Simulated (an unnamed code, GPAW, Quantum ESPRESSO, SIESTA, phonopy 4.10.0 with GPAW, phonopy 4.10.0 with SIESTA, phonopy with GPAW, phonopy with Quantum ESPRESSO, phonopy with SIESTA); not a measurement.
# CaZr3 (Pm-3m): zone-centre modes from displaced atoms, part 2 of 2

Aim: the zone-centre modes of CaZr3 (Pm-3m) from the forces on displaced atoms, in more than one program.

Quantum ESPRESSO 7.5; DFT LDA, plane waves, GBRV ultrasoft pseudopotentials (first level; the others are named where they enter).

So far, highest optical zone-centre mode (no LO-TO term) (cm⁻¹): step 5 (from forces to phonons, Quantum ESPRESSO LDA (own cell)) 210.

The structure was built from a prototype and need not be the compound's stable phase.

## 7. Force constants by phonopy, GPAW LDA

Level of this step: DFT LDA, scalar-relativistic, plane waves, GPAW PAW setups (phonopy 4.10.0 with GPAW).

phonons.py

```python
import numpy as np
import phonopy

ph = phonopy.load('phonopy_disp.yaml', produce_fc=False, is_nac=False)
f = np.load('forces.npy')
ph.forces = f - f.mean(axis=1, keepdims=True)
ph.produce_force_constants()
ph.symmetrize_force_constants()
ph.run_qpoints([[0, 0, 0]])
print('THz', np.round(ph.qpoints.frequencies[0], 3))
ph.set_irreps([0, 0, 0], degeneracy_tolerance=0.05)
ph.show_irreps()
```

Command:

```bash
$ python phonons.py
```

What it wrote:

```text
THz [-0.     0.     0.     2.831  2.831  2.831  4.37   4.37   4.37   6.353
  6.353  6.353]

-------------------------------
  Irreducible representations
-------------------------------
q-point: [0. 0. 0.]
Point group: m-3m
Point group at q-point: m-3m

Original rotation matrices:

     1         2         3         4         5         6
 --------  --------  --------  --------  --------  --------
  1  0  0  -1  0  0   0 -1  0   0  1  0  -1  0  0   1  0  0
  0  1  0   0 -1  0   1  0  0  -1  0  0   0 -1  0   0  1  0
  0  0  1   0  0 -1   0  0  1   0  0 -1   0  0  1   0  0 -1

     7         8         9        10        11        12
 --------  --------  --------  --------  --------  --------
  0  1  0   0 -1  0   1  0  0  -1  0  0   0 -1  0   0  1  0
 -1  0  0   1  0  0   0 -1  0   0  1  0  -1  0  0   1  0  0
  0  0  1   0  0 -1   0  0 -1   0  0  1   0  0 -1   0  0  1

    13        14        15        16        17        18
 --------  --------  --------  --------  --------  --------
 -1  0  0   1  0  0   0  1  0   0 -1  0   0  0  1   0  0 -1
  0  1  0   0 -1  0   1  0  0  -1  0  0   1  0  0  -1  0  0
  0  0 -1   0  0  1   0  0 -1   0  0  1   0  1  0   0 -1  0

    19        20        21        22        23        24
 --------  --------  --------  --------  --------  --------
  0  0  1   0  0 -1   0  0  1   0  0 -1   0  0  1   0  0 -1
  0 -1  0   0  1  0  -1  0  0   1  0  0   0  1  0   0 -1  0
  1  0  0  -1  0  0   0 -1  0   0  1  0  -1  0  0   1  0  0

    25        26        27        28        29        30
 --------  --------  --------  --------  --------  --------
  0  0 -1   0  0  1   0  0 -1   0  0  1   0  0 -1   0  0  1
  1  0  0  -1  0  0   0 -1  0   0  1  0  -1  0  0   1  0  0
  0 -1  0   0  1  0  -1  0  0   1  0  0   0  1  0   0 -1  0

    31        32        33        34        35        36
 --------  --------  --------  --------  --------  --------
  0  0 -1   0  0  1   0  1  0   0 -1  0   1  0  0  -1  0  0
[...]
37        38        39        40        41        42
 --------  --------  --------  --------  --------  --------
[...]
43        44        45        46        47        48
 --------  --------  --------  --------  --------  --------
[...]
Transformation matrix:

 1.000  0.000  0.000
 0.000  1.000  0.000
 0.000  0.000  1.000

Rotation matrices after transformation matrix:

     E         i        C4        S4       C4^2       sgh
 --------  --------  --------  --------  --------  --------
[...]
C4        S4       C4^2       sgh       C2        sgd
 --------  --------  --------  --------  --------  --------
[...]
C4^2       sgh       C2        sgd       C3        S6
 --------  --------  --------  --------  --------  --------
[...]
C2        sgd       C3        S6        C4        S4
 --------  --------  --------  --------  --------  --------
[...]
C3        S6        C2        sgd       C3        S6
 --------  --------  --------  --------  --------  --------
[...]
C4        S4        C3        S6        C4        S4
 --------  --------  --------  --------  --------  --------
[...]
0  1  0   0 -1  0   0  0  1   0  0 -1   0  0  1   0  0 -1
  1  0  0  -1  0  0   1  0  0  -1  0  0   0 -1  0   0  1  0

    C3        S6        C2        sgd       C3        S6
 --------  --------  --------  --------  --------  --------
  0 -1  0   0  1  0  -1  0  0   1  0  0   0 -1  0   0  1  0
  0  0  1   0  0 -1   0  0  1   0  0 -1   0  0 -1   0  0  1
 -1  0  0   1  0  0   0  1  0   0 -1  0   1  0  0  -1  0  0

    C2        sgd       C3        S6        C4        S4
 --------  --------  --------  --------  --------  --------
 -1  0  0   1  0  0   0  1  0   0 -1  0   1  0  0  -1  0  0
  0  0 -1   0  0  1   0  0 -1   0  0  1   0  0 -1   0  0  1
  0 -1  0   0  1  0  -1  0  0   1  0  0   0  1  0   0 -1  0

Character table:

  1 (  -0.000): T1u
    ( 3,   0.0) ( 3, 180.0) ( 1,   0.0) ( 1, 180.0) ( 1, 180.0) ( 1,   0.0)
    ( 1,   0.0) ( 1, 180.0) ( 1, 180.0) ( 1,   0.0) ( 1, 180.0) ( 1,   0.0)
    ( 1, 180.0) ( 1,   0.0) ( 1, 180.0) ( 1,   0.0) ( 0,   0.0) ( 0,   0.0)
    ( 1, 180.0) ( 1,   0.0) ( 0,   0.0) ( 0,   0.0) ( 1,   0.0) ( 1, 180.0)
    ( 0,   0.0) ( 0,   0.0) ( 1, 180.0) ( 1,   0.0) ( 0,   0.0) ( 0,   0.0)
    ( 1,   0.0) ( 1, 180.0) ( 0,   0.0) ( 0,   0.0) ( 1,   0.0) ( 1, 180.0)
    ( 0,   0.0) ( 0,   0.0) ( 1, 180.0) ( 1,   0.0) ( 0,   0.0) ( 0,   0.0)
    ( 1, 180.0) ( 1,   0.0) ( 0,   0.0) ( 0,   0.0) ( 1,   0.0) ( 1, 180.0)

  4 (   2.831): T1u
    ( 3,   0.0) ( 3, 180.0) ( 1,   0.0) ( 1, 180.0) ( 1, 180.0) ( 1,   0.0)
    ( 1,   0.0) ( 1, 180.0) ( 1, 180.0) ( 1,   0.0) ( 1, 180.0) ( 1,   0.0)
    ( 1, 180.0) ( 1,   0.0) ( 1, 180.0) ( 1,   0.0) ( 0,   0.0) ( 0,   0.0)
    ( 1, 180.0) ( 1,   0.0) ( 0,   0.0) ( 0,   0.0) ( 1,   0.0) ( 1, 180.0)
    ( 0,   0.0) ( 0,   0.0) ( 1, 180.0) ( 1,   0.0) ( 0,   0.0) ( 0,   0.0)
    ( 1,   0.0) ( 1, 180.0) ( 0,   0.0) ( 0,   0.0) ( 1,   0.0) ( 1, 180.0)
    ( 0,   0.0) ( 0,   0.0) ( 1, 180.0) ( 1,   0.0) ( 0,   0.0) ( 0,   0.0)
    ( 1, 180.0) ( 1,   0.0) ( 0,   0.0) ( 0,   0.0) ( 1,   0.0) ( 1, 180.0)

  7 (   4.370): T2u
[...]
10 (   6.353): T1u
    ( 3,   0.0) ( 3, 180.0) ( 1,   0.0) ( 1, 180.0) ( 1, 180.0) ( 1,   0.0)
    ( 1,   0.0) ( 1, 180.0) ( 1, 180.0) ( 1,   0.0) ( 1, 180.0) ( 1,   0.0)
    ( 1, 180.0) ( 1,   0.0) ( 1, 180.0) ( 1,   0.0) ( 0,   0.0) ( 0,   0.0)
    ( 1, 180.0) ( 1,   0.0) ( 0,   0.0) ( 0,   0.0) ( 1,   0.0) ( 1, 180.0)
    ( 0,   0.0) ( 0,   0.0) ( 1, 180.0) ( 1,   0.0) ( 0,   0.0) ( 0,   0.0)
    ( 1,   0.0) ( 1, 180.0) ( 0,   0.0) ( 0,   0.0) ( 1,   0.0) ( 1, 180.0)
    ( 0,   0.0) ( 0,   0.0) ( 1, 180.0) ( 1,   0.0) ( 0,   0.0) ( 0,   0.0)
    ( 1, 180.0) ( 1,   0.0) ( 0,   0.0) ( 0,   0.0) ( 1,   0.0) ( 1, 180.0)
```

Worked out from the results:

```yaml
highest_optical_zone_centre_mode_no_lo_to_term: 211.9 cm⁻¹
lowest_optical_zone_centre_mode: 94.43 cm⁻¹
```

No LO-TO term; unit eigenvectors of the mass-weighted matrix. The modes at Γ (shares of kinetic energy by element, %):

```csv
mode,frequency (cm⁻¹),symmetry,Ca %,Zr %
1,0.0,T1u,13,87
2,0.0,T1u,13,87
3,0.0,T1u,13,87
4,94.4,T1u,2,98
5,94.4,T1u,2,98
6,94.4,T1u,2,98
7,145.8,T2u,0,100
8,145.8,T2u,0,100
9,145.8,T2u,0,100
10,211.9,T1u,85,15
11,211.9,T1u,85,15
12,211.9,T1u,85,15
```

Displacements in mode 4 (94.4 cm⁻¹), the largest set to 1:
```
Ca1  0.01 -0.26 -0.23
Zr2 -0.03 -0.44 -0.39
Zr3  0.02  1.00 -0.39
Zr4  0.02 -0.44  0.88
```

Displacements in mode 11 (211.9 cm⁻¹), the largest set to 1:
```
Ca1  0.00  0.07  1.00
Zr2  0.00 -0.01 -0.19
Zr3  0.00  0.00 -0.19
Zr4  0.00 -0.01 -0.06
```

The highest optical mode goes from 210.4 cm⁻¹ in the first level to 211.9 cm⁻¹ in the same cell.

## 8. Side by side: Quantum ESPRESSO LDA GBRV ultrasoft 40 (own cell) and GPAW LDA 500

Modes are matched by rank at each shared wavevector, so modes of unlike symmetry can be paired where their order differs.

Worked out from the results:

```yaml
root_mean_square_difference: 1.65 cm⁻¹
largest_difference: 2.37 cm⁻¹
```

Mode numbers are those of the first run; the acoustic modes at Γ are left out. Frequencies side by side, by row:

```csv
q (reciprocal lattice),mode,Quantum ESPRESSO LDA GBRV ultrasoft 40 (own cell) (cm⁻¹),GPAW LDA 500 (cm⁻¹)
0 0 0,4,96.8,94.43
0 0 0,5,96.8,94.43
0 0 0,6,96.8,94.43
0 0 0,7,145.2,145.8
0 0 0,8,145.2,145.8
0 0 0,9,145.2,145.8
0 0 0,10,210.4,211.9
0 0 0,11,210.4,211.9
0 0 0,12,210.4,211.9
```

The largest difference on the solved modes is 2.4 cm⁻¹, 1.1 % of the first level's highest frequency.

## 9. Displaced cells, SIESTA LDA SZP

Strictly confined atomic orbitals (SZP) keep the basis small; forces then carry an error of the basis and a ripple from the real-space grid.

This step: DFT LDA, numerical atomic orbitals (SZP), PseudoDojo norm-conserving pseudopotentials converted to PSML (SIESTA 5.4.2).

forces.py

```python
import os
import numpy as np
from ase.io import read, write
from ase.units import Rydberg
from ase.calculators.siesta import Siesta
from ase.calculators.siesta.parameters import Species
from glob import glob

def calculator(label):
    return Siesta(label='siesta', directory=label, command='mpirun -n 4 siesta < PREFIX.fdf > PREFIX.out', xc='PW92', basis_set='SZP',
                  energy_shift=0.01 * Rydberg, mesh_cutoff=800 * Rydberg, spin='non-polarized', pseudo_path=os.path.abspath('pseudo'), symlink_pseudos=True,
                  species=[Species(symbol=e, basis_set='SZP', pseudopotential=e + '.psml') for e in ['Ca', 'Zr']],
                  fdf_arguments={'kgrid.MonkhorstPack': ['10 0 0 0.0', '0 10 0 0.0', '0 0 10 0.0'], 'SCF.DM.Tolerance': 1e-6, 'MaxSCFIterations': 200, 'SCF.MustConverge': True,
                                 'ElectronicTemperature': '0.1 eV', 'SCF.Mixer.Weight': 0.2, 'SCF.Mixer.History': 8, 'Diag.ParallelOverK': True,
                                 'Grid.CellSampling': ['0.5 0.5 0.0', '0.5 0.0 0.5', '0.0 0.5 0.5']})

forces = []
for name in sorted(glob('POSCAR-*')):
    atoms = read(name, format='vasp')
    atoms.calc = calculator(name.replace('POSCAR', 'disp'))
    forces.append(atoms.get_forces())
    print(name, 'energy', round(atoms.get_potential_energy(), 6), 'eV  largest force', round(float(abs(forces[-1]).max()), 5), 'eV/A', flush=True)
np.save('forces.npy', np.array(forces))
```

POSCAR

```
Ca Zr
 1.0000000000000000
     4.5266998999999970    0.0000000000000000    0.0000000000000000
     0.0000000000000000    4.5266998999999970    0.0000000000000000
     0.0000000000000000    0.0000000000000000    4.5266998999999970
 Ca  Zr 
   1   3
Direct
  0.0000000000000000  0.0000000000000000  0.0000000000000000
  0.0000000000000000  0.5000000000000000  0.5000000000000000
  0.5000000000000000  0.0000000000000000  0.5000000000000000
  0.5000000000000000  0.5000000000000000  0.0000000000000000
```

displace.py

```python
import phonopy
from phonopy.interface.calculator import read_crystal_structure, write_supercells_with_displacements

cell, info = read_crystal_structure('POSCAR', interface_mode='vasp')
ph = phonopy.Phonopy(cell, supercell_matrix=[1, 1, 1], primitive_matrix='P')
ph.generate_displacements(distance=0.02)
write_supercells_with_displacements('vasp', ph.supercell, ph.supercells_with_displacements)
ph.save('phonopy_disp.yaml')
print(len(ph.supercells_with_displacements), 'displaced supercells of', len(ph.supercell), 'atoms')
```

Command:

```bash
$ python displace.py
$ python forces.py
```

What it wrote:

```text
POSCAR-001 energy -5183.411383 eV  largest force 0.18899 eV/A
POSCAR-002 energy -5183.412277 eV  largest force 0.10999 eV/A
```

Hardware: 4 MPI ranks of Intel Xeon at 2.70GHz, shared host.

Worked out from the results:

```
net force left over, by displaced cell : 9.00e-5, 1.00e-5 eV/Å
```

The largest force components lie between 0.11 and 0.19 eV/Å.

## 10. From forces to phonons, SIESTA LDA SZP

phonons.py is that of step 7.

Command:

```bash
$ python phonons.py
```

What it wrote:

```text
THz [-0.     0.     0.     2.844  2.844  2.844  5.252  5.252  5.252  8.329
  8.329  8.329]

-------------------------------
  Irreducible representations
-------------------------------
q-point: [0. 0. 0.]
Point group: m-3m
Point group at q-point: m-3m

Original rotation matrices:

     1         2         3         4         5         6
 --------  --------  --------  --------  --------  --------
  1  0  0  -1  0  0   0 -1  0   0  1  0  -1  0  0   1  0  0
  0  1  0   0 -1  0   1  0  0  -1  0  0   0 -1  0   0  1  0
  0  0  1   0  0 -1   0  0  1   0  0 -1   0  0  1   0  0 -1

     7         8         9        10        11        12
 --------  --------  --------  --------  --------  --------
[...]
13        14        15        16        17        18
 --------  --------  --------  --------  --------  --------
[...]
37        38        39        40        41        42
[...]
43        44        45        46        47        48
[...]
Transformation matrix:

 1.000  0.000  0.000
 0.000  1.000  0.000
 0.000  0.000  1.000
[...]
C4^2       sgh       C2        sgd       C3        S6
[...]
C2        sgd       C3        S6        C4        S4
[...]
C3        S6        C2        sgd       C3        S6
[...]
C4        S4        C3        S6        C4        S4
[...]
C3        S6        C2        sgd       C3        S6
 --------  --------  --------  --------  --------  --------
[...]
C2        sgd       C3        S6        C4        S4
 --------  --------  --------  --------  --------  --------
[...]
0  0 -1   0  0  1   0  0 -1   0  0  1   0  0 -1   0  0  1
  0 -1  0   0  1  0  -1  0  0   1  0  0   0  1  0   0 -1  0

Character table:

  1 (  -0.000): T1u
    ( 3,   0.0) ( 3, 180.0) ( 1,   0.0) ( 1, 180.0) ( 1, 180.0) ( 1,   0.0)
    ( 1,   0.0) ( 1, 180.0) ( 1, 180.0) ( 1,   0.0) ( 1, 180.0) ( 1,   0.0)
    ( 1, 180.0) ( 1,   0.0) ( 1, 180.0) ( 1,   0.0) ( 0,   0.0) ( 0,   0.0)
[...]
4 (   2.844): T1u
[...]
7 (   5.252): T2u
[...]
10 (   8.329): T1u
[...]
( 0,   0.0) ( 0,   0.0) ( 1, 180.0) ( 1,   0.0) ( 0,   0.0) ( 0,   0.0)
    ( 1, 180.0) ( 1,   0.0) ( 0,   0.0) ( 0,   0.0) ( 1,   0.0) ( 1, 180.0)
```

Worked out from the results:

* highest optical zone-centre mode (no LO-TO term): 277.8 cm⁻¹
* lowest optical zone-centre mode: 94.85 cm⁻¹

No LO-TO term; unit eigenvectors of the mass-weighted matrix. Modes at Γ, with each element's share of the kinetic energy:

```csv
mode,frequency (cm⁻¹),symmetry,Ca %,Zr %
1,0.0,T1u,13,87
2,0.0,T1u,13,87
3,0.0,T1u,13,87
4,94.8,T1u,5,95
5,94.8,T1u,5,95
6,94.8,T1u,5,95
7,175.2,T2u,0,100
8,175.2,T2u,0,100
9,175.2,T2u,0,100
10,277.8,T1u,83,17
11,277.8,T1u,83,17
12,277.8,T1u,83,17
```

Displacements in mode 4 (94.8 cm⁻¹), the largest set to 1:
```
Ca1  0.00  0.14 -0.39
Zr2  0.01  0.16 -0.41
Zr3  0.00 -0.37 -0.41
Zr4  0.00  0.16  1.00
```

Displacements in mode 12 (277.8 cm⁻¹), the largest set to 1:
```
Ca1  0.00  0.59  1.00
Zr2  0.00 -0.13 -0.22
Zr3  0.00  0.00 -0.22
Zr4  0.00 -0.13 -0.01
```

The highest optical mode goes from 210 cm⁻¹ in the first level to 278 cm⁻¹ in the same cell.

## 11. The two compared: Quantum ESPRESSO LDA GBRV ultrasoft 40 (own cell) and SIESTA LDA SZP

Worked out from the results:

```
root-mean-square difference : 42.62 cm⁻¹
largest difference          : 67.41 cm⁻¹
```

Optical modes, paired by symmetry label. Frequencies side by side, by row:

```csv
q (reciprocal lattice),mode,Quantum ESPRESSO LDA GBRV ultrasoft 40 (own cell) (cm⁻¹),SIESTA LDA SZP (cm⁻¹)
0 0 0,4,96.8,94.85
0 0 0,5,96.8,94.85
0 0 0,6,96.8,94.85
0 0 0,7,145.2,175.2
0 0 0,8,145.2,175.2
0 0 0,9,145.2,175.2
0 0 0,10,210.4,277.8
0 0 0,11,210.4,277.8
0 0 0,12,210.4,277.8
```

The largest difference on the solved modes is 67.4 cm⁻¹, 32 % of the first level's highest frequency, on a mode that goes from 210 to 278 cm⁻¹. With one functional a miss of this size is no scatter between programs: it points to the atomic-orbital basis or the pseudopotentials of the second run.

## 12. All levels side by side

Results are set side by side.

Optical modes at the zone centre, no LO-TO term. Levels:

```csv
level,volume (Å³/atom),highest (cm⁻¹),median (cm⁻¹),lowest optical (cm⁻¹),imaginary modes
Quantum ESPRESSO LDA GBRV ultrasoft 40 (own cell),23.19,210.4,145.2,96.8,0
GPAW LDA 500,23.19,211.9,145.8,94.4,0
SIESTA LDA SZP,23.19,277.8,175.2,94.8,0
```

The highest mode spans 210.4 to 277.8 cm⁻¹ over the rows.

## 13. Results

```
space group after relaxation                                                       : Pm-3m
highest and lowest optical mode, Quantum ESPRESSO LDA GBRV ultrasoft 40 (own cell) : 210 and 97 cm⁻¹
highest and lowest optical mode, GPAW LDA 500                                      : 212 and 94 cm⁻¹
highest and lowest optical mode, SIESTA LDA SZP                                    : 278 and 95 cm⁻¹
highest optical zone-centre mode (no LO-TO term) (first level)                     : 210.4 cm⁻¹
```

With Quantum ESPRESSO LDA the optical modes of CaZr3 at the zone centre run from 97 to 210 cm⁻¹, so it is stable at Γ. In the first level's cell, GPAW LDA 500 misses Quantum ESPRESSO LDA GBRV ultrasoft 40 by 0.78 %, and SIESTA LDA SZP, the farthest, misses it by 20 % of its highest frequency (root mean square). GPAW LDA 500 and SIESTA LDA SZP stand 20 % apart by the same measure. Where modes are paired by rank, a crossing of modes can hide larger changes than these shares show. No row of the table has an imaginary mode at the zone centre; other wavevectors were not solved. These are harmonic frequencies at zero temperature: anharmonic shifts and linewidths and thermal expansion are left out. In a metal the frequencies hang on the k mesh and the smearing, most of all near Kohn anomalies. The unnamed code's run uses PAW files made for PBE under another functional. The structure is a hypothetical one, built on a prototype. The electrons are smeared by 0.1 eV in the forces, which acts like an electron temperature; in a metal or semimetal, modes can move by several per cent with it and with the k mesh.

[Host names and launcher messages were left out of these logs when they were recorded.]

[Logs are printed without paths, hosts, clocks, repeated set-up lines and the standing remarks that a program may print on its own settings, such as how far it seeks lower states.]

[Hosts, paths, dates, database ids (printed as entryN), source tags and the programs' standing remarks are cut or masked in the printed files.]
